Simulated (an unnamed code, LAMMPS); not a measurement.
# Which site? a vacancy of O in amorphous 67HfO2-33GeO2 (mol %) (72 atoms), part 2 of 3

At which site of amorphous 67HfO2-33GeO2 (mol %) (72 atoms) does a vacancy of O cost least, and what about the site decides it?

unnamed code; Kohn-Sham DFT, PBE, PAW (set soft_2), plane waves.

The cell: 16 Hf, 8 Ge and 48 O. The quench rate of 20 K/ps is many orders above laboratory rates. The network of bonds at the start is that of the classical potential that made the cell. Only the Γ point is sampled, in a cell whose shortest periodic width is 10 Å. No spin–orbit coupling is included.

So far. Step 2 (Single point at the start): The r.m.s. force at the start is 0.86 eV/Å. Step 3 (Relaxation): The relaxation converged after 14 steps, 4.46 eV below its start, with a largest force component of 0.023 eV/Å.

### Step 4. Single point at the relaxed geometry

The electronic structure is read at the final geometry, in a run of its own.

Input file input.yaml:

```yaml
crystal:
  lattice:
    - [10.06961, 0.0, 0.0]
    - [0.0, 10.06961, 0.0]
    - [0.0, 0.0, 10.06961]
  atoms:
    - { symbol: Hf, position: [0.79172, 0.83409, 0.23196] }
    - { symbol: Hf, position: [0.50693, 0.62973, 0.71422] }
    - { symbol: Hf, position: [0.7716, 0.3676, 0.69956] }
    - { symbol: Hf, position: [0.28146, 0.89332, 0.86752] }
    - { symbol: Hf, position: [0.48567, 0.34369, 0.90218] }
    - { symbol: Hf, position: [0.85145, 0.19205, 0.36777] }
    [... 60 atom lines left out ...]
    - { symbol: O, position: [0.83059, 0.44309, 0.01657] }
    - { symbol: O, position: [0.6681, 0.26878, 0.35768] }
    - { symbol: O, position: [0.61345, 0.98997, 0.63092] }
    - { symbol: O, position: [0.86714, 0.23864, 0.57314] }
    - { symbol: O, position: [0.39887, 0.17739, 0.834] }
    - { symbol: O, position: [0.66242, 0.75772, 0.79269] }
kpoints:
  mp_grid: { grid: [1, 1, 1] }
hamiltonian:
  xc: pbe
scf:
  occupations: { method: gaussian, width: 0.025 }
output:
  forces: true
  stress: true
  populations: true
  dos:
    method: { smearing: { sigma: 0.1 } }
    de: 0.1
    projected: { site_lists: { Ge: [Ge], Hf: [Hf], O: [O] } }
  eigenvalues: true
  write_density: true
  write_potential: true
  volumetric_format: npy
```

The run is started by

```console
dft run input.yaml --threads 4 --pin off --max-ram 8192MiB --backend cpu --events-out ev --progress --plain --runs-dir out
```

Numbers of over 12 decimals in the logs are rounded to 6 here.

Output:

```text
[...]
Crystal: 72 atoms, lattice volume = 1021.029 Å³
Basis set: ecut = 420 eV, 20005 PW (Γ), exchange–correlation on 144×144×144 points (8 copies of the dense FFT grid, shifted against one another)
Bands: 490, of which v1, the nominal top of the filled ones, is band 408 counted from 1 (407 counted from 0)
Symmetry: 1 space group operations
[...]
k-points: 1
[...]
SCF iter   1: F=—  HF=-313213.230633 eV  |F-HF|=—  |Δ(HF+E_count)|=         —  Δρ=3.63e-3  dr2=1.60e-1  ethr=1.77e-3  ⟨swp⟩=6.0  Hψ=1643  notcnv=0  defer=67
[...]
SCF iter  11: F=-313213.229958 eV  HF=-313213.229958 eV  |F-HF|=8.38e-9  |Δ(HF+E_count)|=   3.36e-8  Δρ=1.53e-6  dr2=2.66e-8  ethr=1.23e-11  ⟨swp⟩=8.0  Hψ=3095  notcnv=0
SCF 1 converged in 11 iterations: F = -313213.229958 eV  dr2 = 2.66e-8
[...]
SCF converged after 11 iterations
Free energy (F): -313213.229958 eV
[...]
Internal energy: -313213.229958 eV  (E = F + TS)
E sigma→0 (E₀):  -313213.229958 eV
Fermi energy:    10.004668 eV
[...]
--- Forces (eV/Å), atoms counted from 1 ---
  atom   1  Hf    -0.00975063     0.00046437     0.00193263
  atom   2  Hf    -0.00301120     0.00406602    -0.00816770
  atom   3  Hf    -0.00844995     0.00302804     0.00821621
  atom   4  Hf     0.01273897    -0.00807541     0.01913207
  atom   5  Hf     0.00357865     0.00442981     0.01161882
  atom   6  Hf    -0.00858391    -0.00161288    -0.01104055
  atom   7  Hf    -0.00632391     0.00692473    -0.01466639
  atom   8  Hf    -0.01039825     0.00604643    -0.00650277
  atom   9  Hf    -0.01451103     0.00877130     0.01186524
  atom  10  Hf     0.00723811    -0.00437703    -0.00233978
  atom  11  Hf    -0.00188964    -0.00461268    -0.00052822
  atom  12  Hf    -0.00103904    -0.01058277    -0.01362744
  atom  13  Hf    -0.00629624     0.00559178     0.00270772
  atom  14  Hf     0.01169354     0.00191392    -0.01773917
[...]
atom  71  O      0.00189829    -0.00912870    -0.00046404
  atom  72  O     -0.00037316     0.00700606    -0.00223566
  max |Σ_I F_I| component: 1.82e-4 eV/Å
--- Stress (GPa, compression-positive) ---
        0.980789      -0.403979      -0.723698
       -0.403979      -2.915005      -1.250073
       -0.723698      -1.250073      -1.275218
  P = ⅓ Tr σ = -1.0698 GPa (-10.698 kbar)
--- Band table (eV) ---
[...]
--- Löwdin populations: 72 sites ---
  site symbol       q [e]
     0     Hf     24.5398
     1     Hf     24.5079
     2     Hf     24.5098
[...]
71      O      6.7080
  spilling = 0.003293 (of n_electrons = 816.000000)
```

Wall time 26 s (4 threads of Arm Neoverse V2, shared host); peak memory 1.7 GiB.

Numbers from this run:

- free energy: -313213.2300 eV
- free energy per atom: -4350.1837 eV/atom
- SCF cycles: 11
- pressure: -1.07 GPa
- r.m.s. force component: 0.00616 eV/Å
- longest force: 0.02436 eV/Å
- Fermi energy: 10 eV
- gap (highest filled to lowest empty level): 3.355 eV
- spilling of the projection: 0.003293

### Step 5. Vacancy of O, site O52

The site has 2 bonded neighbours (Ge2) at 1.83 Å on average, by cutoffs that count no bonds between two metal atoms or like ions. The change is made in the relaxed cell and the atoms are relaxed again, with spin allowed.

Input file input.yaml:

```yaml
crystal:
  lattice:
    - [10.06961, 0.0, 0.0]
    - [0.0, 10.06961, 0.0]
    - [0.0, 0.0, 10.06961]
  atoms:
    [... atom lines 1 to 48 left out ...]
    - { symbol: O, position: [0.21036, 0.80066, 0.42668] }
    - { symbol: O, position: [0.32958, 0.96199, 0.66441] }
    - { symbol: O, position: [0.60773, 0.26428, 0.73233] }
    - { symbol: O, position: [0.22109, 0.4803, 0.49865] }
    - { symbol: O, position: [0.39066, 0.1947, 0.47815] }
    - { symbol: O, position: [0.14842, 0.54799, 0.20884] }
    - { symbol: O, position: [0.10882, 0.04853, 0.52993] }
    [... atom lines 56 to 71 left out ...]
magnetization:
  spin_polarized: true
kpoints:
  mp_grid: { grid: [1, 1, 1] }
hamiltonian:
  xc: pbe
scf:
  occupations: { method: fermi_dirac, width: 0.025 }
  lower_state_search: "off"
output:
  forces: true
  eigenvalues: true
relax:
  f_tol: 0.05
  max_steps: 90
```

Output:

```text
[...]
Crystal: 71 atoms, lattice volume = 1021.029 Å³
Basis set: ecut = 420 eV, 20005 PW (Γ), exchange–correlation on 144×144×144 points (8 copies of the dense FFT grid, shifted against one another)
Bands: 487, of which v1, the nominal top of the filled ones, is band 405 counted from 1 (404 counted from 0)
Symmetry: 1 space group operations
[...]
k-points: 1
[...]
Starting moments: Σ|m| = 1.2 μB on 2 of 71 sites
[...]
SCF iter   1: F=—  HF=-312705.293460 eV  |F-HF|=—  |Δ(HF+E_count)|=         —  Δρ=6.79e-2 (↑6.75e-2 ↓6.79e-2)  dr2=5.61e2  dr2_m=1.46e0  M=0.088 μB ∫|m|=0.274 μB  β_m=0.30  ethr=3.10e-3  ⟨swp⟩=6.0  Hψ=3114  notcnv=0  defer=104
[...]
spin=Collinear: Resta preconditioning applied to the charge; magnetization (m = ρ↑ − ρ↓) channel mixes plain (no charge-response kernel on spin).
SCF iter   2: F=—  HF=-312666.007469 eV  |F-HF|=—  |Δ(HF+E_count)|=    3.93e1  Δρ=3.83e-2 (↑3.79e-2 ↓3.83e-2)  dr2=7.01e1  dr2_m=7.26e-1  M=0.000 μB ∫|m|=0.078 μB  β_m=0.30  ethr=3.10e-3  ⟨swp⟩=3.0  Hψ=2246  notcnv=0  defer=132
[...]
SCF iter   6: F=—  HF=-312644.388361 eV  |F-HF|=—  |Δ(HF+E_count)|=   1.42e-2  Δρ=3.78e-3 (↑3.77e-3 ↓3.78e-3)  dr2=4.14e-1  dr2_m=4.36e-2  M=0.000 μB ∫|m|=0.028 μB  β_m=0.30  ethr=1.17e-4  ⟨swp⟩=2.0  Hψ=1696  notcnv=0  defer=156
[...]
spin-set hold released at iteration 6 (site moments contracting): the magnetisation degrees of freedom join the quasi-Newton model from the next iteration; the mixer history was flushed
SCF iter   7: F=—  HF=-312644.414598 eV  |F-HF|=—  |Δ(HF+E_count)|=   2.62e-2  Δρ=2.80e-3 (↑2.78e-3 ↓2.80e-3)  dr2=2.54e-1  dr2_m=2.16e-2  M=0.000 μB ∫|m|=0.022 μB  β_m=0.65  ethr=5.11e-5  ⟨swp⟩=2.0  Hψ=825  notcnv=0  defer=156
SCF iter   8: F=—  HF=-312644.488693 eV  |F-HF|=—  |Δ(HF+E_count)|=   7.41e-2  Δρ=7.69e-4 (↑7.66e-4 ↓7.69e-4)  dr2=3.51e-2  dr2_m=2.31e-5  M=0.000 μB ∫|m|=0.004 μB  β_m=0.63  ethr=3.14e-5  ⟨swp⟩=3.0  Hψ=1116  notcnv=0  defer=156
[...]
SCF iter  13: F=—  HF=-312644.509401 eV  |F-HF|=—  |Δ(HF+E_count)|=   1.08e-4  Δρ=3.21e-5 (↑3.21e-5 ↓3.20e-5)  dr2=4.26e-5  dr2_m=6.06e-9  M=0.000 μB ∫|m|=0.000 μB  β_m=0.73  ethr=7.72e-9  ⟨swp⟩=12.0  Hψ=4634  notcnv=0
SCF iter  14: F=-312644.509409 eV  HF=-312644.509407 eV  |F-HF|=2.11e-6  |Δ(HF+E_count)|=   5.87e-6  Δρ=6.39e-6 (↑6.34e-6 ↓6.39e-6)  dr2=2.90e-6  dr2_m=3.30e-9  M=0.000 μB ∫|m|=0.000 μB  ethr=5.26e-9  ⟨swp⟩=4.0  Hψ=3422  notcnv=0
WARN: the starting moments were not kept: the SCF closed with an absolute magnetisation of 1.9e-5 μB, where they sum to 1.2 μB in size (2 sites). That is at most 0.1 of that sum. Measured as dr2_m measures the in/out step, that magnetisation stands 1.6e-11 eV from none, [...]
SCF 1 converged in 14 iterations: F = -312644.509409 eV  dr2 = 2.90e-6
[...]
relax step   1: F+E_penalty+E_count = -312644.50940890 eV  Δ(F+E_penalty+E_count) = +0.000e0 eV  max|allowed force component| = 1.991e0 eV/Å  Δτ_max = 0.0000 Å  (14 SCF iters, dr2 threshold 6.25e-5 eV, accepted)
[... from here on, the SCF cycles and remarks between the steps are left out ...]
relax step   2: F+E_penalty+E_count = -312644.91216054 eV  Δ(F+E_penalty+E_count) = -4.028e-1 eV  max|allowed force component| = 8.814e-1 eV/Å  Δτ_max = 0.1946 Å  (7 SCF iters, dr2 threshold 1.00e-4 eV, accepted)
relax step   3: F+E_penalty+E_count = -312645.13013031 eV  Δ(F+E_penalty+E_count) = -2.180e-1 eV  max|allowed force component| = 4.738e-1 eV/Å  Δτ_max = 0.1947 Å  (7 SCF iters, dr2 threshold 4.86e-5 eV, accepted)
relax step   4: F+E_penalty+E_count = -312645.19566048 eV  Δ(F+E_penalty+E_count) = -6.553e-2 eV  max|allowed force component| = 3.761e-1 eV/Å  Δτ_max = 0.0455 Å  (6 SCF iters, dr2 threshold 4.40e-5 eV, accepted)
relax step   5: F+E_penalty+E_count = -312645.23591590 eV  Δ(F+E_penalty+E_count) = -4.026e-2 eV  max|allowed force component| = 3.596e-1 eV/Å  Δτ_max = 0.2000 Å  (7 SCF iters, dr2 threshold 4.09e-5 eV, accepted)
relax step   6: F+E_penalty+E_count = -312645.32454776 eV  Δ(F+E_penalty+E_count) = -8.863e-2 eV  max|allowed force component| = 1.709e-1 eV/Å  Δτ_max = 0.0535 Å  (6 SCF iters, dr2 threshold 8.15e-5 eV, accepted)
relax step   7: F+E_penalty+E_count = -312645.34820703 eV  Δ(F+E_penalty+E_count) = -2.366e-2 eV  max|allowed force component| = 7.336e-1 eV/Å  Δτ_max = 0.2000 Å  (9 SCF iters, dr2 threshold 6.59e-6 eV, accepted)
relax step   8: F+E_penalty+E_count = -312645.44936316 eV  Δ(F+E_penalty+E_count) = -1.012e-1 eV  max|allowed force component| = 1.583e-1 eV/Å  Δτ_max = 0.0647 Å  (6 SCF iters, dr2 threshold 1.00e-4 eV, accepted)
relax step   9: F+E_penalty+E_count = -312645.56355718 eV  Δ(F+E_penalty+E_count) = -1.142e-1 eV  max|allowed force component| = 3.793e-1 eV/Å  Δτ_max = 0.2000 Å  (11 SCF iters, accepted)
relax step  10: F+E_penalty+E_count = -312645.55762147 eV  Δ(F+E_penalty+E_count) = +5.936e-3 eV  max|allowed force component| = 5.502e-1 eV/Å  Δτ_max = 0.1219 Å  (7 SCF iters, dr2 threshold 8.99e-6 eV, rejected (line search))
relax step  11: F+E_penalty+E_count = -312645.61252216 eV  Δ(F+E_penalty+E_count) = -4.896e-2 eV  max|allowed force component| = 1.775e-1 eV/Å  Δτ_max = 0.0610 Å  (10 SCF iters, accepted)
relax step  12: F+E_penalty+E_count = -312645.61997387 eV  Δ(F+E_penalty+E_count) = -7.452e-3 eV  max|allowed force component| = 1.637e-1 eV/Å  Δτ_max = 0.0429 Å  (7 SCF iters, dr2 threshold 6.90e-6 eV, accepted)
relax step  13: F+E_penalty+E_count = -312645.61958678 eV  Δ(F+E_penalty+E_count) = +3.871e-4 eV  max|allowed force component| = 2.715e-1 eV/Å  Δτ_max = 0.1500 Å  (8 SCF iters, dr2 threshold 5.87e-6 eV, rejected (line search))
relax step  14: F+E_penalty+E_count = -312645.63632532 eV  Δ(F+E_penalty+E_count) = -1.635e-2 eV  max|allowed force component| = 7.746e-2 eV/Å  Δτ_max = 0.0740 Å  (10 SCF iters, accepted)
relax step  15: F+E_penalty+E_count = -312645.64069688 eV  Δ(F+E_penalty+E_count) = -4.372e-3 eV  max|allowed force component| = 8.935e-2 eV/Å  Δτ_max = 0.0611 Å  (9 SCF iters, accepted)
relax step  16: F+E_penalty+E_count = -312645.61542247 eV  Δ(F+E_penalty+E_count) = +2.527e-2 eV  max|allowed force component| = 2.293e-1 eV/Å  Δτ_max = 0.1125 Å  (10 SCF iters, rejected (line search))
relax step  17: F+E_penalty+E_count = -312645.64886550 eV  Δ(F+E_penalty+E_count) = -8.169e-3 eV  max|allowed force component| = 5.297e-2 eV/Å  Δτ_max = 0.0548 Å  (10 SCF iters, accepted)
relax step  18: F+E_penalty+E_count = -312645.63534029 eV  Δ(F+E_penalty+E_count) = +1.353e-2 eV  max|allowed force component| = 3.064e-1 eV/Å  Δτ_max = 0.0563 Å  (9 SCF iters, rejected (line search))
relax step  19: F+E_penalty+E_count = -312645.65075942 eV  Δ(F+E_penalty+E_count) = -1.894e-3 eV  max|allowed force component| = 7.489e-2 eV/Å  Δτ_max = 0.0274 Å  (9 SCF iters, accepted)
relax step  20: F+E_penalty+E_count = -312645.64998470 eV  Δ(F+E_penalty+E_count) = +7.747e-4 eV  max|allowed force component| = 7.062e-2 eV/Å  Δτ_max = 0.0281 Å  (8 SCF iters, rejected (line search))
relax step  21: F+E_penalty+E_count = -312645.65135112 eV  Δ(F+E_penalty+E_count) = -5.917e-4 eV  max|allowed force component| = 4.353e-2 eV/Å  Δτ_max = 0.0111 Å  (8 SCF iters, accepted)
SCF converged after 8 iterations
Magnetization: 0.0000 μB (405.0000 up, 405.0000 down)
Absolute magnetization: 0.0000 μB (∫|ρ↑−ρ↓|, with the PAW one-centre terms)
[...]
Per-site moments (μB) at R_I (Å): [(-5.837836843708413e-10, 0.817040), (-1.0091595576454399e-9, 0.795293), (-5.2757697470603e-10, 0.818104), (5.023506512013823e-10, 0.820634), (5.443882835137868e-10, 0.813756), [...]
Free energy (F): -312645.651351 eV
[...]
Internal energy: -312645.651351 eV  (E = F + TS)
E sigma→0 (E₀):  -312645.651351 eV
Fermi energy:    10.350334 eV
[...]
Σ components = -312645.651351   (vs F -312645.651351, Δ=0.00e0)
--- Forces (eV/Å), atoms counted from 1 ---
  atom   1  Hf    -0.00733935    -0.01462472     0.01840721
  atom   2  Hf     0.02466627    -0.02097346     0.04352751
  atom   3  Hf    -0.02452565     0.03085179    -0.01112791
  atom   4  Hf     0.01406463    -0.01103253    -0.01069441
[...]
atom  71  O      0.00765703    -0.00456559     0.01033149
  max |Σ_I F_I| component: 1.41e-4 eV/Å
--- Band table (eV) ---
[...]
--- Relaxed structure (21 steps of the walk, 16 accepted, 0 SCFs on fresh bases) ---
  F+E_penalty+E_count = -312645.65135112 eV   max|allowed force component| = 4.353e-2 eV/Å
  atoms:
    - { symbol: Hf, position: [0.807893, 0.825180, 0.234899] }
    - { symbol: Hf, position: [0.490795, 0.642291, 0.733910] }
    - { symbol: Hf, position: [0.767905, 0.359982, 0.711529] }
    - { symbol: Hf, position: [0.298782, 0.937601, 0.875071] }
[...]
- { symbol: O, position: [0.657300, 0.753028, 0.795704] }
```

Elapsed: 12 min, on 4 threads; peak memory 2.8 GiB.

The program notes that starting moments were not kept.

The relaxation converged after 21 steps, 1.14 eV below its start, with a largest force component of 0.044 eV/Å.

The surroundings of the place of the removed atom, after relaxation: 11 atoms, nearest first, with positions taken from that point. Atoms keep their numbers of the cell before the removal, where the removed atom was number 52.

```
atom      x      y      z  distance (Å)  bonds
Ge17  -0.92   0.99   0.70          1.52      3
 O33   1.25  -1.64  -0.49          2.12      3
Ge21  -0.45  -1.98  -1.02          2.28      4
 O44  -1.23  -0.67  -1.89          2.36      3
Ge18   1.71  -1.38   1.39          2.60      5
 O46   0.40   2.10   1.69          2.72      3
 O72  -1.80  -0.26   2.11          2.78      3
 O43   2.66   0.19   1.10          2.89      2
 O39   0.17  -2.39   1.74          2.96      3
 O61   1.17  -0.57   2.93          3.21      3
 O69  -2.29   2.20   0.54          3.23      2
```

The column of bonds counts only the pairs O-Hf within 2.82 Å, O-Ge within 2.27 Å; other neighbours, such as metal atoms beside each other in a compound, aren't counted, and periodic images can show an atom twice.

The largest move is 0.57 Å, by Hf14.

[end of part 2 of 3]

[Logs are printed without paths, hosts, clocks, repeated set-up lines and the standing remarks that a program may print on its own settings, such as how far it seeks lower states.]

[Hosts, paths, dates, database ids (printed as entryN), source tags and the programs' standing remarks are cut or masked in the printed files.]
